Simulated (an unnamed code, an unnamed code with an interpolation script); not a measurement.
**KRb2ScF6 (Fm-3m): what limits a Wannier interpolation of GW**

Aim: vary the Wannier model and the GW settings for KRb2ScF6 (Fm-3m) and see what the interpolated bands lose.

Main program and level: unnamed code; maximally localised Wannier functions, LDA, plane waves, PAW; PAW set soft_1.

## 1. Starting point

The structure is cubic, space group Fm-3m (No. 225). Conventional cell: a = 9.019 Å, b = 9.019 Å, c = 9.019 Å, α = 90.00°, β = 90.00°, γ = 90.00°. K has 6 F at 2.53 Å nearest. Nearest to Rb lie 12 F at 3.20 Å. Nearest to Sc lie 6 F at 1.98 Å. F has 1 Sc at 1.98 Å and 1 K at 2.53 Å and 4 Rb at 3.20 Å nearest. Farther neighbours and most contacts between anions are not listed.

The cell and positions come from the Crystallography Open Database and are kept as given unless a step says otherwise.

## 2. Wannier model on 8×8×8

Localised functions give a small Hamiltonian that interpolates between mesh points at no cost.

File input.yaml:

```yaml
crystal:
  lattice:
    - [0.0, 4.5095, 4.5095]
    - [4.5095, 0.0, 4.5095]
    - [4.5095, 4.5095, 0.0]
  atoms:
    - { symbol: K, position: [0.5, 0.5, 0.5] }
    - { symbol: Rb, position: [0.25, 0.25, 0.25] }
    - { symbol: Rb, position: [0.75, 0.75, 0.75] }
    - { symbol: Sc, position: [0.0, 0.0, 0.0] }
    - { symbol: F, position: [0.78, 0.22, 0.22] }
    - { symbol: F, position: [0.22, 0.78, 0.22] }
    - { symbol: F, position: [0.22, 0.78, 0.78] }
    - { symbol: F, position: [0.78, 0.22, 0.78] }
    - { symbol: F, position: [0.22, 0.22, 0.78] }
    - { symbol: F, position: [0.78, 0.78, 0.22] }
kpoints:
  mp_grid: { grid: [4, 4, 4] }
hamiltonian:
  xc: lda
  pseudopotentials: { kind: paw, paw: { folder: soft_1 }, xc_functional: pbe }
scf:
  occupations: { method: fixed }
  n_extra_bands: 97
output:
  wannier:
    kmesh: [8, 8, 8]
    projections:
      - { species: F, l: p, shell: 2 }
      - { species: Rb, l: s, shell: 5 }
      - { species: Rb, l: p, shell: 4 }
      - { species: Sc, l: d, shell: 3 }
    minimise: true
    write_hr: true
    seedname: w
    conv_tol: 1.0e-06
    max_iter: 20000
    stability_check: false
    disentanglement:
      window: [-6.1, 13.94]
      frozen_window: [-6.1, 9.75]
      conv_tol: 1.0e-08
```

Launch:

```console
dft run input.yaml --threads 2 --pin off --max-ram 92160MiB --backend cuda --events-out ev --progress --plain --runs-dir out --devices 1 --max-vram 13GiB
```

Numbers of over 12 decimals in the logs are rounded to 6 here.

The log of the run:

```text
scf.n_extra_bands = 97 over 40 filled bands (N_el = 80.0): the run solves 137 bands
GPUs: using 1 of 1 available (devices: 1).
Engine: dft, x86_64-unknown-linux-gnu
Pseudopotentials: kind: paw
Pseudopotential: K, paw, valence charge 9, recommended cutoff 420 eV (normal), soft_1/K.paw
Pseudopotential: Rb, paw, valence charge 9, recommended cutoff 420 eV (normal), soft_1/Rb.paw
Pseudopotential: Sc, paw, valence charge 11, recommended cutoff 420 eV (normal), soft_1/Sc.paw
Pseudopotential: F, paw, valence charge 7, recommended cutoff 420 eV (normal), soft_1/F.paw
Functional definition: SPW92
  exchange = slater_x
  correlation = pw_c
device memory: the entry about to start is reckoned to put 3.5 GiB on a device that reports 51.7 GiB free (of which the cap on the GPU budget leaves the run 13.0 GiB)
GPU FFT provider: cuFFT
GPU libraries: cuBLAS 13.8.2, cuFFT 12.4.0, cuSOLVER 12.3.4
Crystal: 10 atoms, lattice volume = 183.407 Å³
Basis set: ecut = 420 eV, 3647 PW (Γ)
Bands: 137, of which v1, the nominal top of the filled ones, is band 40 counted from 1 (39 counted from 0)
Symmetry: 48 space group operations
Space group: Fm-3m (ITA 225), of the structure as read, at distance tolerance 5.7e-5 Å
k-points: 8 of 64
Non-local potential: K, projectors of the file, l = 0: 3, l = 1: 2, l = 2: 2
Non-local potential: Rb, projectors of the file, l = 0: 3, l = 1: 2, l = 2: 2
Non-local potential: Sc, projectors of the file, l = 0: 3, l = 1: 2, l = 2: 3, l = 3: 1
Non-local potential: F, projectors of the file, l = 0: 2, l = 1: 2, l = 2: 1
PAW form: soft (Blöchl's): semilocal exchange-correlation on the pseudo side does not see the compensation charge
PAW frozen core: K, regenerated for the run's functional, and the local potential with it (the file was generated under x = pbe(κ = 0.804, μ = 0.219515), c = pbe(β = 0.066725))
PAW frozen core: Rb, regenerated for the run's functional, and the local potential with it (the file was generated under x = pbe(κ = 0.804, μ = 0.219515), c = pbe(β = 0.066725))
PAW frozen core: Sc, regenerated for the run's functional, and the local potential with it (the file was generated under x = pbe(κ = 0.804, μ = 0.219515), c = pbe(β = 0.066725))
PAW frozen core: F, regenerated for the run's functional, and the local potential with it (the file was generated under x = pbe(κ = 0.804, μ = 0.219515), c = pbe(β = 0.066725))
PAW one-centre angular grid: K, 110 points (default); XC on 64 Gauss nodes
PAW one-centre angular grid: Rb, 110 points (default); XC on 64 Gauss nodes
PAW one-centre angular grid: Sc, 590 points (default); XC on 64 Gauss nodes
PAW one-centre angular grid: F, 110 points (default); XC on 64 Gauss nodes
[...]
SCF iter   4: F=—  HF=-14705.879354 eV  |F-HF|=—  |Δ(HF+E_count)|=   9.48e-2  Δρ=7.98e-3  dr2=1.38e-1  ethr=8.77e-4  ⟨swp⟩=3.0  Hψ=1609  notcnv=0  defer=744
SCF iter   5: F=—  HF=-14705.843121 eV  |F-HF|=—  |Δ(HF+E_count)|=   3.62e-2  Δρ=1.77e-3  dr2=5.47e-3  ethr=1.72e-4  ⟨swp⟩=2.4  Hψ=713  notcnv=0  defer=749
SCF iter   6: F=—  HF=-14705.843017 eV  |F-HF|=—  |Δ(HF+E_count)|=   1.05e-4  Δρ=6.53e-4  dr2=6.92e-4  ethr=6.84e-6  ⟨swp⟩=2.0  Hψ=571  notcnv=0  defer=754
SCF iter   7: F=—  HF=-14705.842861 eV  |F-HF|=—  |Δ(HF+E_count)|=   1.56e-4  Δρ=8.60e-5  dr2=1.21e-5  ethr=8.65e-7  ⟨swp⟩=2.0  Hψ=549  notcnv=0  defer=749
SCF iter   8: F=—  HF=-14705.843129 eV  |F-HF|=—  |Δ(HF+E_count)|=   2.68e-4  Δρ=1.52e-5  dr2=3.51e-7  ethr=1.51e-8  ⟨swp⟩=1.0  Hψ=1096  notcnv=0  defer=737
SCF iter   9: F=-14705.843129 eV  HF=-14705.843129 eV  |F-HF|=2.57e-8  |Δ(HF+E_count)|=   2.25e-8  Δρ=4.77e-6  dr2=3.71e-8  ethr=1.25e-10  ⟨swp⟩=13.9  Hψ=8725  notcnv=0
SCF 1 converged in 9 iterations: F = -14705.843129 eV  dr2 = 3.71e-8
[...]
device memory: the entry about to start is reckoned to put 4.1 GiB (of the 4.2 GiB reckoned in all, the device holds 0.1 GiB already) on a device that reports 48.0 GiB free (of which the cap on the GPU budget leaves the run 12.9 GiB)
NSCF: frozen V_eff on 8 k-points
[...]
device memory: the entry about to start is reckoned to put 3.0 GiB on a device that reports 48.1 GiB free (of which the cap on the GPU budget leaves the run 13.0 GiB)
NSCF: frozen V_eff on 32 k-points
the Wannier pass solved 32 of the 512 points of its mesh, and has the states at the others by symmetry: states obtained by the crystal's operations at points that were solved too leave a residual of 5.07e-13 eV (read by the count's bands and the next), within 5.56e-6 eV
SCF converged after 9 iterations
Free energy (F): -14705.843129 eV
Harris-Foulkes:  -14705.843129 eV  (|F-HF|=2.57e-8)
Internal energy: -14705.843129 eV  (E = F + TS)
E sigma→0 (E₀):  -14705.843129 eV
Fermi energy:    1.119091 eV
--- Per-component energies (eV) ---
  E_band       = -674.348360
  E_kinetic    = 2004.737763
  E_local      = -6834.823336  (includes V_loc(G=0)·N_el)
  E_nonlocal   = 1075.883582
  E_hartree    = 2462.195811
  E_xc         = -918.509183
  E_vxc        = -1116.096691  (∫ρ·V_xc dr)
  E_paw        = -7891.627833  (= ΣΔE_a)
  E_vpaw       = -728.438168  (= ΣTr[D̂ρ^β])
  E_aug_tail   = 0.004256  (compensation charges beyond the density's cutoff)
  E_ewald      = -4605.488640
  E_core_change = 1.784451  (= ΣΔE_core)
  E_smearing   = -0.000000  (= −TS)
  E_closure    = -0.000000  (closes the sum)
  Σ components = -14705.843129   (vs F -14705.843129, Δ=0.00e0)
--- Band table (eV; the first three rows and the last of 8) ---
  k-point 0: bands = [... 36 lower, 0.9141, 1.1191, 1.1191, 1.1191, 7.3499, 8.6048, 8.6048, 8.6048, ... 93 higher]
  k-point 1: bands = [... 36 lower, 0.8280, 1.0628, 1.0628, 1.0805, 7.9626, 8.6670, 8.6670, 8.6763, ... 93 higher]
  k-point 2: bands = [... 36 lower, 0.7437, 1.0044, 1.0044, 1.0336, 8.7273, 8.7273, 8.7284, 9.2907, ... 93 higher]
  k-point 7: bands = [... 36 lower, 0.7918, 0.8642, 1.0146, 1.0146, 8.7275, 8.7275, 8.7978, 9.8074, ... 93 higher]
Wannier search: line search 1 of at most 20000: gauge-dependent spread (as the search counts it) 2.9283905 Å², largest recent change 8.3e-1 Å² against conv_tol 1.0e-6 Å², 0 stops escaped
```

Wall time 35 s (1 × NVIDIA H100 80GB HBM3 (shared by 6 runs) with 2 threads of AMD EPYC 7R13 (Zen 3), shared host); peak memory 2.3 GiB; 44 s of CPU time.

Numbers from this step:

* gauge-invariant spread: 39.43 Å²
* diagonal spread: 0.01782 Å²
* off-diagonal spread: 1.861 Å²
* total spread: 41.31 Å²
* least projectability: 0.6985
* localisation steps: 69
* disentanglement steps: 133
* r.m.s. interpolation error: 0.001079 eV
* r.m.s. error near the gap: 0.001218 eV

Near the gap the model misses directly solved bands by 1.2 meV r.m.s. and by 38 meV at most in the window tested. This tests the starting bands, not the corrections carried with them.

## 3. Wannier model on 4×4×4

Edit input.yaml of step 2 so:

```diff
@@ -26,3 +26,3 @@
   wannier:
-    kmesh: [8, 8, 8]
+    kmesh: [4, 4, 4]
     projections:
```

The log of the run:

```text
[...]
GPUs: using 1 of 1 available (devices: 1).
[...]
GPU FFT provider: cuFFT
GPU libraries: cuBLAS 13.8.2, cuFFT 12.4.0, cuSOLVER 12.3.4
Crystal: 10 atoms, lattice volume = 183.407 Å³
Basis set: ecut = 420 eV, 3647 PW (Γ)
Bands: 137, of which v1, the nominal top of the filled ones, is band 40 counted from 1 (39 counted from 0)
Symmetry: 48 space group operations
[...]
k-points: 8 of 64
[...]
GPU buffer pool allocated for 91125 grid points (all kernels)
[...]
SCF iter   1: F=—  HF=-14716.644699 eV  |F-HF|=—  |Δ(HF+E_count)|=         —  Δρ=1.61e-1  dr2=4.15e1  ethr=3.10e-3  ⟨swp⟩=4.4  Hψ=3970  notcnv=0  defer=745
[...]
SCF iter   9: F=-14705.843129 eV  HF=-14705.843129 eV  |F-HF|=2.57e-8  |Δ(HF+E_count)|=   2.25e-8  Δρ=4.77e-6  dr2=3.71e-8  ethr=1.25e-10  ⟨swp⟩=13.9  Hψ=8725  notcnv=0
SCF 1 converged in 9 iterations: F = -14705.843129 eV  dr2 = 3.71e-8
[...]
NSCF: frozen V_eff on 8 k-points
[...]
SCF converged after 9 iterations
Free energy (F): -14705.843129 eV
[...]
Internal energy: -14705.843129 eV  (E = F + TS)
E sigma→0 (E₀):  -14705.843129 eV
Fermi energy:    1.119091 eV
[...]
--- Band table (eV; the first three rows and the last of 8) ---
  k-point 0: bands = [... 36 lower, 0.9141, 1.1191, 1.1191, 1.1191, 7.3499, 8.6048, 8.6048, 8.6048, ... 93 higher]
  k-point 1: bands = [... 36 lower, 0.8280, 1.0628, 1.0628, 1.0805, 7.9626, 8.6670, 8.6670, 8.6763, ... 93 higher]
  k-point 2: bands = [... 36 lower, 0.7437, 1.0044, 1.0044, 1.0336, 8.7273, 8.7273, 8.7284, 9.2907, ... 93 higher]
  k-point 7: bands = [... 36 lower, 0.7918, 0.8642, 1.0146, 1.0146, 8.7275, 8.7275, 8.7978, 9.8074, ... 93 higher]
[...]
```

Wall time 12 s (1 × NVIDIA H100 80GB HBM3 (shared by 6 runs) with 2 threads); peak memory 1.1 GiB; 14 s of CPU time.

Numbers from this step:

```
gauge-invariant spread     : 35.14 Å²
diagonal spread            : 0.003946 Å²
off-diagonal spread        : 1.691 Å²
total spread               : 36.83 Å²
least projectability       : 0.6876
localisation steps         : 28
disentanglement steps      : 79
r.m.s. interpolation error : 0.008324 eV
r.m.s. error near the gap  : 0.009390 eV
```

Near the gap the model misses directly solved bands by 9.4 meV r.m.s. and by 206 meV at most in the window tested. This tests the starting bands, not the corrections carried with them.

Frozen up to 8.63 eV; above it the model need not follow the bands. Electronic bands along the path, in eV, zero at the valence-band top; v1 is the highest filled band, c1 the lowest empty one:

```
    point     v4     v3     v2     v1    c1    c2    c3    c4
        Γ  -0.21   0.00   0.00   0.00  6.23  7.49  7.49  7.49
  halfway  -0.23  -0.11  -0.11  -0.01  7.01  7.51  7.60  7.60
        X  -0.25  -0.25  -0.25  -0.01  7.52  7.68  7.68  8.17
  halfway  -0.28  -0.24  -0.24  -0.02  7.54  7.67  7.67  8.25
        U  -0.32  -0.21  -0.20  -0.05  7.57  7.66  7.66  8.49
jump to K  -0.32  -0.21  -0.20  -0.05  7.57  7.66  7.66  8.49
  halfway  -0.25  -0.09  -0.07  -0.05  7.10  7.56  7.57  7.59
        Γ  -0.21   0.00   0.00   0.00  6.23  7.49  7.49  7.49
  halfway  -0.29  -0.06  -0.06  -0.04  6.84  7.55  7.55  7.56
        L  -0.38  -0.11  -0.11  -0.09  7.61  7.61  7.61  8.17
  halfway  -0.36  -0.17  -0.11  -0.10  7.61  7.61  7.65  8.45
        W  -0.33  -0.26  -0.10  -0.10  7.61  7.61  7.68  8.80
  halfway  -0.28  -0.25  -0.20  -0.03  7.55  7.66  7.68  8.34
        X  -0.25  -0.25  -0.25  -0.01  7.52  7.68  7.68  8.17
```

The same for Kohn-Sham, solved directly:

```
point     v4     v3     v2     v1    c1    c2    c3    c4
    Γ  -0.20   0.00   0.00   0.00  6.23  7.49  7.49  7.49
    X  -0.25  -0.25  -0.25  -0.01  7.52  7.68  7.68  8.17
    U  -0.33  -0.21  -0.20  -0.05  7.57  7.66  7.66  8.47
    K  -0.33  -0.21  -0.20  -0.05  7.57  7.66  7.66  8.47
    Γ  -0.20   0.00   0.00   0.00  6.23  7.49  7.49  7.49
    L  -0.38  -0.11  -0.11  -0.09  7.61  7.61  7.61  8.17
    W  -0.33  -0.25  -0.10  -0.10  7.61  7.61  7.68  8.69
    X  -0.25  -0.25  -0.25  -0.01  7.52  7.68  7.68  8.17
```

## 4. A faulty Wannier input

This step: maximally localised Wannier functions, LDA, plane waves, PAW.

Edit input.yaml of step 3 so:

```diff
@@ -36,3 +36,3 @@
     conv_tol: 1.0e-06
-    max_iter: 20000
+    max_iter: 3
     stability_check: false
```

Launch:

```console
dft run input.yaml --threads 2 --pin off --max-ram 92160MiB --backend cpu --events-out ev --progress --plain --runs-dir out
```

The log of the run:

```text
Error: invalid value for `output.wannier.max_iter`: must be ≥ 5; got 3
```

The job ended after 0.15 s (2 threads; peak memory 0.083 GiB).

The input was rejected at the start.

The program's message: “Error: invalid value for `output.wannier.max_iter`: must be ≥ 5; got 3”

The fault put into this input: too few iterations.

## 5. G0W0: 4×4×4 mesh, 765 empty bands, screening to 150 eV, PAW set soft_1 files

Now the one-shot GW correction: screening in the RPA, then the self-energy of the levels asked for.

This step: G0W0 on LDA, plane waves, PAW; PAW set soft_1.

input.yaml, the sections that differ from step 4:

```yaml
scf:
  occupations: { method: fixed }
gw:
  n_empty_bands: 765
  ecut_chi: 150.0
  qp_bands: [v24, c5]
  screening: { model: contour_deformation }
# crystal, kpoints, hamiltonian: as in step 4
# output: removed
```

Launch:

```console
dft run input.yaml --threads 2 --pin off --max-ram 92160MiB --backend cuda --events-out ev --progress --plain --runs-dir out --devices 1 --max-vram 13GiB
```

The log of the run:

```text
GPUs: using 1 of 1 available (devices: 1).
[...]
GPU FFT provider: cuFFT
GPU libraries: cuBLAS 13.8.2, cuFFT 12.4.0, cuSOLVER 12.3.4
Crystal: 10 atoms, lattice volume = 183.407 Å³
Basis set: ecut = 420 eV, 3647 PW (Γ)
Bands: 50, of which v1, the nominal top of the filled ones, is band 40 counted from 1 (39 counted from 0)
Symmetry: 48 space group operations
[...]
k-points: 8 of 64
[...]
7    41      8.7274   -11.3323    -5.7394   -20.1158  0.8089    11.8853    11.7715  root ?
     7    42      8.7274   -11.3323    -5.7394   -20.1158  0.8089    11.8853    11.7715  root ?
     7    43      8.7977   -12.0475    -5.7508   -20.8806  0.8046    11.9991    11.8800  root ?
     7    44      9.8074    -7.0036    -3.1622   -12.0251  0.8681    11.6898    11.6668  root
     7    45      9.8074    -7.0036    -3.1622   -12.0251  0.8681    11.6898    11.6668  root
[key lines of the parts left out:]
SCF converged after 9 iterations
Free energy (F): -14705.843129 eV
Fermi energy:    1.119152 eV
```

Wall time 2.3 min (1 × NVIDIA H100 80GB HBM3 (shared by 6 runs) with 2 threads); peak memory 2.2 GiB; 3.3 min of CPU time.

The G0W0 gap on the mesh is 9.818 eV.

(Continued in part 2 of 2.)

[Paths, hosts, dates, memory and timing lines, banners, echoed tables and standing remarks are left out of the program output.]

[Logs are printed without paths, hosts, clocks, repeated set-up lines and the standing remarks that a program may print on its own settings, such as how far it seeks lower states.]

[Runs of the session that timed out or met a known fault of the program may be left out.]

[Hosts, paths, dates, database ids (printed as entryN), source tags and the programs' standing remarks are cut or masked in the printed files.]
